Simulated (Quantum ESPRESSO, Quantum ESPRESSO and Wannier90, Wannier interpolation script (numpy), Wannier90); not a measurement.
**Spin Hall response of 1T TiSSe monolayer**

Wanted: a Wannier model of 1T TiSSe monolayer with spin–orbit coupling and its spin Hall conductivity.

Calculated with Quantum ESPRESSO and Wannier90; PBE, plane waves, spinors with spin–orbit coupling; Wannier interpolation.

Most raw output is cut from this account.

**1. The structure**

The cell holds 3 atoms: 1 Ti, 1 S and 1 Se. Cell: a = 3.739 Å, b = 3.739 Å, c = 16.140 Å, α = 90.0°, β = 90.0°, γ = 120.0°. own sheet built from covalent radii, 13 A of vacuum; start for a relaxation. Vacuum lies along c.

Coordinates:

```cif
data_structure
_symmetry_space_group_name_H-M 'P 1'
_symmetry_Int_Tables_number 1
_cell_length_a 3.7387
_cell_length_b 3.7387
_cell_length_c 16.1400
_cell_angle_alpha 90.000
_cell_angle_beta 90.000
_cell_angle_gamma 120.000
_cell_volume 195.38
loop_
_atom_site_label
_atom_site_type_symbol
_atom_site_fract_x
_atom_site_fract_y
_atom_site_fract_z
_atom_site_occupancy
Ti1 Ti 0.00000 0.00000 0.50517 1
S2 S 0.33333 0.66667 0.59463 1
Se3 Se 0.66667 0.33333 0.40020 1
```

 

**2. Coarse relaxation**

The built sheet is only a guess, so atoms and in-plane cell are relaxed first, cheaply: no spin–orbit coupling and a coarse mesh. The height of the cell is held.

Input file relax.in:

```
&control
  calculation = 'vc-relax', prefix = 'w', outdir = './tmp', pseudo_dir = './pseudo', forc_conv_thr = 2e-03, etot_conv_thr = 1e-5, nstep = 45
/
&system
  ibrav = 0, nat = 3, ntyp = 3
  ecutwfc = 77
  occupations = 'smearing', smearing = 'fd', degauss = 0.003675
/
&electrons
  conv_thr = 1e-09, mixing_beta = 0.4, electron_maxstep = 100
/
&ions
/
&cell
  cell_dofree = '2Dxy', press_conv_thr = 2.0
/
CELL_PARAMETERS angstrom
 3.7387000000 0.0000000000 0.0000000000
 -1.8693500000 3.2378090000 0.0000000000
 0.0000000000 0.0000000000 16.1400000000
ATOMIC_SPECIES
 Ti 1.0 Ti.upf
 S 1.0 S.upf
 Se 1.0 Se.upf
ATOMIC_POSITIONS crystal
 Ti 0.0000000000 0.0000000000 0.5051670000
 S 0.3333333300 0.6666666700 0.5946337400
 Se 0.6666666700 0.3333333300 0.4001992600
K_POINTS automatic
 5 5 1 0 0 0
```

Started as:

```console
$ OMP_NUM_THREADS=1 mpirun -n 4 pw.x -nk 4 -in relax.in > relax.out
```

It took 2.6 min on 4 MPI ranks of Arm Neoverse V2, shared host; 10 min of CPU time.

Over 14 geometries the lattice constant goes from 3.739 to 3.458 Å and the thickness between the outer atoms from 3.14 to 2.99 Å; the total force ends at 0.0043 eV/Å.

**3. Relaxation**

A finer mesh and a tighter force limit finish the relaxation; a new start also renews the basis for the changed cell.

Input file relax.in:

```
&control
  calculation = 'vc-relax', prefix = 'w', outdir = './tmp', pseudo_dir = './pseudo', forc_conv_thr = 4e-04, etot_conv_thr = 1e-5, nstep = 45
/
&system
  ibrav = 0, nat = 3, ntyp = 3
  ecutwfc = 77
  occupations = 'smearing', smearing = 'fd', degauss = 0.003675
/
&electrons
  conv_thr = 1e-09, mixing_beta = 0.4, electron_maxstep = 100
/
&ions
/
&cell
  cell_dofree = '2Dxy', press_conv_thr = 0.5
/
CELL_PARAMETERS angstrom
 3.4584958548 0.0000000000 0.0000000000
 -1.7292479274 2.9951452691 0.0000000000
 0.0000000000 0.0000000000 16.1400000000
ATOMIC_SPECIES
 Ti 1.0 Ti.upf
 S 1.0 S.upf
 Se 1.0 Se.upf
ATOMIC_POSITIONS crystal
 Ti -0.0000000000 -0.0000000000 0.5060085451
 S 0.3333333333 0.6666666667 0.5897291162
 Se 0.6666666667 0.3333333333 0.4042623387
K_POINTS automatic
 7 7 1 0 0 0
```

Wall time 51 s (4 MPI ranks); 3.4 min of CPU time.

Over 4 geometries the lattice constant goes from 3.458 to 3.458 Å and the thickness between the outer atoms from 2.99 to 2.98 Å; the total force ends at 0.0084 eV/Å.

**4. The state with spin–orbit coupling**

Without spin–orbit coupling the spin Hall conductivity of a non-magnetic crystal vanishes, so the run uses two-component states. It also sets the energy scale for the windows of the Wannier step.

Input file scf.in:

```
&control
  calculation = 'scf', prefix = 'w', outdir = './tmp', pseudo_dir = './pseudo'
/
&system
  ibrav = 0, nat = 3, ntyp = 3
  ecutwfc = 73
  occupations = 'smearing', smearing = 'fd', degauss = 0.003675
  nbnd = 49
  noncolin = .true., lspinorb = .true.
/
&electrons
  conv_thr = 1e-09, mixing_beta = 0.4, mixing_mode = 'plain', electron_maxstep = 100
/
CELL_PARAMETERS angstrom
 3.45807960 0.00000000 0.00000000
 -1.72903980 2.99478478 0.00000000
 0.00000000 0.00000000 16.14000000
ATOMIC_SPECIES
 Ti 1.0 Ti.upf
 S 1.0 S.upf
 Se 1.0 Se.upf
ATOMIC_POSITIONS crystal
 Ti -0.00000000 -0.00000000 0.50591456
 S 0.33333333 0.66666667 0.58947384
 Se 0.66666667 0.33333333 0.40461160
K_POINTS automatic
 7 7 1 0 0 0
```

Started as:

```console
$ OMP_NUM_THREADS=1 mpirun -n 4 pw.x -nk 4 -in scf.in > scf.out
```

The job ended after 45 s (4 MPI ranks).

Numbers from this step:

```
Fermi energy : -0.124 eV
```

The run, held to time reversal, converged; its Fermi energy lies at -0.12 eV on this program's zero.

**5. Reference path**

A path that lies mostly off the mesh serves as the test of the interpolation.

Input file bands.in:

```
&control
  calculation = 'bands', prefix = 'w', outdir = './tmp', pseudo_dir = './pseudo', verbosity = 'low'
/
&system
  ibrav = 0, nat = 3, ntyp = 3
  ecutwfc = 73
  occupations = 'smearing', smearing = 'fd', degauss = 0.003675
  nbnd = 49
  noncolin = .true., lspinorb = .true.
/
&electrons
  conv_thr = 1e-09, mixing_beta = 0.4, mixing_mode = 'plain', electron_maxstep = 100, diago_full_acc = .true.
/
CELL_PARAMETERS angstrom
 3.45807960 0.00000000 0.00000000
 -1.72903980 2.99478478 0.00000000
 0.00000000 0.00000000 16.14000000
ATOMIC_SPECIES
 Ti 1.0 Ti.upf
 S 1.0 S.upf
 Se 1.0 Se.upf
ATOMIC_POSITIONS crystal
 Ti -0.00000000 -0.00000000 0.50591456
 S 0.33333333 0.66666667 0.58947384
 Se 0.66666667 0.33333333 0.40461160
K_POINTS crystal_b
4
 0.00000000 0.00000000 0.00000000 10
 0.50000000 -0.00000000 0.00000000 10
 0.33333333 0.33333333 0.00000000 10
 0.00000000 0.00000000 0.00000000 10
```

Started as:

```console
$ OMP_NUM_THREADS=1 mpirun -n 4 pw.x -nk 4 -in bands.in > bands.out
```

Run time: 2.7 min. Hardware: 4 MPI ranks.

**6. States on the Wannier mesh**

This interface needs every point of a uniform mesh, without symmetry, and many empty states for the outer window.

Input file nscf.in:

```
&control
  calculation = 'nscf', prefix = 'w', outdir = './tmp', pseudo_dir = './pseudo', verbosity = 'low'
/
&system
  ibrav = 0, nat = 3, ntyp = 3
  ecutwfc = 73
  occupations = 'smearing', smearing = 'fd', degauss = 0.003675
  nbnd = 112
  noncolin = .true., lspinorb = .true.
  nosym = .true., noinv = .true.
/
&electrons
  conv_thr = 1e-09, mixing_beta = 0.4, mixing_mode = 'plain', electron_maxstep = 100, diago_full_acc = .true.
/
CELL_PARAMETERS angstrom
 3.45807960 0.00000000 0.00000000
 -1.72903980 2.99478478 0.00000000
 0.00000000 0.00000000 16.14000000
ATOMIC_SPECIES
 Ti 1.0 Ti.upf
 S 1.0 S.upf
 Se 1.0 Se.upf
ATOMIC_POSITIONS crystal
 Ti -0.00000000 -0.00000000 0.50591456
 S 0.33333333 0.66666667 0.58947384
 Se 0.66666667 0.33333333 0.40461160
K_POINTS crystal
25
 0.0000000000 0.0000000000 0.0000000000 0.04000000
 0.0000000000 0.2000000000 0.0000000000 0.04000000
 0.0000000000 0.4000000000 0.0000000000 0.04000000
 ... (the rest of the uniform mesh)
```

Started as:

```console
$ OMP_NUM_THREADS=1 mpirun -n 4 pw.x -nk 4 -in nscf.in > nscf.out
```

It took 6.9 min on 4 MPI ranks; 27 min of CPU time.

**7. Overlaps, projections and spin matrices**

Overlaps between neighbouring points give spreads and the position operator; the spin matrices serve the spin current.

Input file pw2wan.in:

```
&inputpp
  outdir = './tmp', prefix = 'w', seedname = 'w'
  write_mmn = .true., write_amn = .true., write_spn = .true., spn_formatted = .true.
/
```

Started as:

```console
$ OMP_NUM_THREADS=1 mpirun -n 4 pw2wannier90.x -in pw2wan.in > pw2wannier90.out
```

The job ended after 43 s (4 MPI ranks; 2.8 min of CPU time).

**8. Wannier90**

The subspace is chosen for smoothness across the zone with the frozen states kept; with no localisation steps the functions are the projections of the trial orbitals on that subspace.

Input file w.win:

```
num_wann = 28
num_bands = 94
exclude_bands = 1-18
dis_win_max = 21.14
dis_froz_max = 2.88
dis_num_iter = 40
dis_conv_tol = 1e-7
dis_mix_ratio = 0.8
num_iter = 0
conv_tol = 1e-6
conv_window = 4
num_print_cycles = 50
guiding_centres = true
spinors = true
spn_formatted = true
write_u_matrices = true
begin projections
f=-0.000000,-0.000000,0.505915:s;d
f=0.333333,0.666667,0.589474:s;p
f=0.666667,0.333333,0.404612:s;p
end projections
begin unit_cell_cart
ang
 3.45807960 0.00000000 0.00000000
 -1.72903980 2.99478478 0.00000000
 0.00000000 0.00000000 16.14000000
end unit_cell_cart
begin atoms_frac
Ti -0.00000000 -0.00000000 0.50591456
S 0.33333333 0.66666667 0.58947384
Se 0.66666667 0.33333333 0.40461160
end atoms_frac
mp_grid = 5 5 1
begin kpoints
 0.0000000000 0.0000000000 0.0000000000
 0.0000000000 0.2000000000 0.0000000000
 0.0000000000 0.4000000000 0.0000000000
 ... (the rest of the uniform mesh)
end kpoints
```

Started as:

```console
$ OMP_NUM_THREADS=1 mpirun -n 4 wannier90.x w > wannier90.out
```

Wannier90's subspace iteration was stopped at its cap, which is common practice; the check of the interpolation is the first test of the model.

Numbers from this step:

* gauge-invariant spread: 28.54 Å²
* diagonal spread: 0.04750 Å²
* off-diagonal spread: 10.98 Å²
* total spread: 39.56 Å²

**9. Check of the interpolation**

Before any sum the model is held against the path.

Input file w.win:

```
(the same file with)
geninterp = true
```

Started as:

```console
$ OMP_NUM_THREADS=1 postw90.x w > geninterp.out
```

Wannier model against the run's bands. The electronic bands at the labelled points (eV, zero at the Fermi level; # counts the bands kept):

```csv
point,#9,#10,#11,#12,#13,#14,#15,#16
Γ,0.26,0.26,0.43,0.43,0.44,0.44,0.49,0.49
halfway,-1.30,-1.18,-0.91,-0.89,0.32,0.33,1.43,1.44
M,-2.01,-2.01,-1.09,-1.09,0.01,0.01,1.41,1.41
halfway,-2.28,-2.24,-2.08,-1.98,0.67,0.69,1.46,1.48
K,-2.52,-2.48,-2.32,-2.32,1.12,1.12,1.39,1.43
halfway,-1.75,-1.73,-1.22,-1.13,0.68,0.69,1.18,1.24
Γ,0.26,0.26,0.43,0.43,0.44,0.44,0.49,0.49
```

The same for DFT:

```csv
point,#9,#10,#11,#12,#13,#14,#15,#16
Γ,0.26,0.26,0.43,0.43,0.44,0.44,0.49,0.49
M,-2.01,-2.01,-1.12,-1.12,0.01,0.01,1.42,1.42
K,-2.50,-2.46,-2.32,-2.32,1.12,1.13,1.38,1.41
Γ,0.26,0.26,0.43,0.43,0.44,0.44,0.49,0.49
```

Numbers from this step:

```
miss along the path near the Fermi energy, r.m.s.  : 0.008 eV
miss along the path near the Fermi energy, largest : 0.0356 eV
```

**10. Interpolation on dense meshes**

Now the model is summed over the zone. Several meshes show the convergence; the finer ones use the symmetry of the state to skip equivalent points.

A script takes Wannier90's subspace and gauge as they are, with no iterations of its own, and reads the exact spin matrices. Pairs of states closer than 0.02 eV are damped in the spin and orbital sums (the key broadening serves the optics alone). Meshes are rounded to multiples of the Wannier mesh, and the results are averaged over the point group, which imposes its zeros and equalities. The cell holds 16.1 Å along the normal, vacuum included. Logs give S/cm of that cell; tables and results give the sheet's conductance, and components with a current or field along the normal have no meaning.

Input file berry.in:

```
seed = w
model = wannier90
reduce_mesh = true
fermi_energy = -0.12398
temperature = 100
threads = 4
electrons = 16
meshes = 55 55 1  115 115 1  175 175 1
outer_window = -14.03 21.14
frozen_window = -14.03 2.88
broadening = 0.05
plane = -0.5 -0.5 -0.0  1 0 0  0 1 0
plane_points = 61
node_window = 0.2
node_mesh = 14
```

Started as:

```console
$ python berry.py berry.in
```

The job ended after 5.3 s (4 threads; peak memory 0.2 GiB; 13 s of CPU time).

Counting electrons on the dense mesh moves the Fermi energy by +41 meV from the typed one; the mesh and smearing of the self-consistent run and the miss of the model all enter. All sums of the script use the moved value.

The model follows the run's bands within 1.5 eV of the Fermi energy to 8 meV r.m.s. and 36 meV at worst, inside the 50 and 400 meV that were set as limits.

On the meshes from coarse to fine the spin Hall component z:xy at 100 K reads 0.236, 0.187 and 0.181 (hbar/e) e²/h. The last step changes it by about 3 %.

T = 100 K, mesh [175, 175, 1]. Spin Hall conductivity, z:xy against shift of the Fermi energy, zero at the neutral filling:

```
shift of the Fermi energy (eV)  spin Hall conductivity, z:xy ((hbar/e) e²/h)
                         -1.50                                         -0.49
                         -1.35                                        -0.388
                         -1.20                                         0.085
                         -1.05                                         0.392
                         -0.95                                         0.397
                         -0.80                                         0.346
                         -0.65                                         0.304
                         -0.50                                          0.27
                         -0.35                                         0.255
                         -0.20                                         0.253
                         -0.05                                         0.187
                          0.00                                         0.181
                          0.05                                         0.172
                          0.20                                        -0.144
                          0.35                                        -0.415
                          0.50                                          0.05
                          0.65                                          1.06
                          0.80                                         0.435
                          0.95                                         0.147
                          1.05                                        -0.023
                          1.20                                        -0.135
                          1.35                                        -0.085
                          1.50                                        -0.053
```

Sign(Ω) log10(1 + |Ω|/Å²), Ω along z of the filled states over k along [1.0, 0.0, 0.0] and k along [0.0, 1.0, 0.0].

Ten even steps from '0' (-0.48) to '9' (0.48), each cell a mean:
```
479877777777895401233333332102
027987778777897201233333333320
101599888888897101234444444332
321038999999997201233444444433
321102699999997201122334444433
221100148999997200112233444433
221100003799997200001123344433
321100000169997200000112233333
221100000004897200000011222222
000000000000357300000000000000
321111111112416242111111111123
678888888888757385788888888876
999999999999996246999999999999
777777889999997201599999998877
666667788999997200038999998876
665556678899997200002699998877
665555667788997200000158998877
665555566778897200000003798876
665555555667897200000000169876
766555555567898201111111004898
976666666667897201222122210279
798766666667895401222222221025
```
Columns: k along [1.0, 0.0, 0.0] from -0.5 to 0.5; rows upwards: k along [0.0, 1.0, 0.0] from -0.5 to 0.5.

**11. Size in conductance quanta**

The log gives 43.4 (ħ/e) × S/cm for a cell 16.14 Å high. A sheet's conductance is that value times the height: 43.4 S/cm × 16.14×10⁻⁸ cm = 0.700×10⁻⁵ S. One quantum is e²/h = 3.874×10⁻⁵ S, so the sheet carries 0.181 (ħ/e) × e²/h, whatever the vacuum.

**12. What came out**

```json
{"spin Hall conductivity z:xy (spin:current,field) at 100 K": "0.181 (hbar/e) e²/h", "Wannier functions": "28, miss along the path 8 meV r.m.s. near the Fermi energy"}
```

The spin Hall conductivity z:xy is 0.181 (hbar/e) e²/h. The curvature on the map reaches about 57 Å². Only the intrinsic part is computed; wherever there are carriers, scattering adds side-jump and skew parts of either sign.

[Logs and program files are shortened in this print: banners, set-up blocks, solver, clock and traceback lines can be left out without a mark of their own.]

[Logs are printed without paths, hosts, clocks, repeated set-up lines and the standing remarks that a program may print on its own settings, such as how far it seeks lower states.]

[Hosts, paths, dates, database ids (printed as entryN), source tags and the programs' standing remarks are cut or masked in the printed files.]

[Where a cell is said to come from a database of computed structures, the database is the Materials Project.]

[Lattice constants of own cells that a recipe calls measured were typed without a cited source.]

[This study's Quantum ESPRESSO runs used version 7.5.]
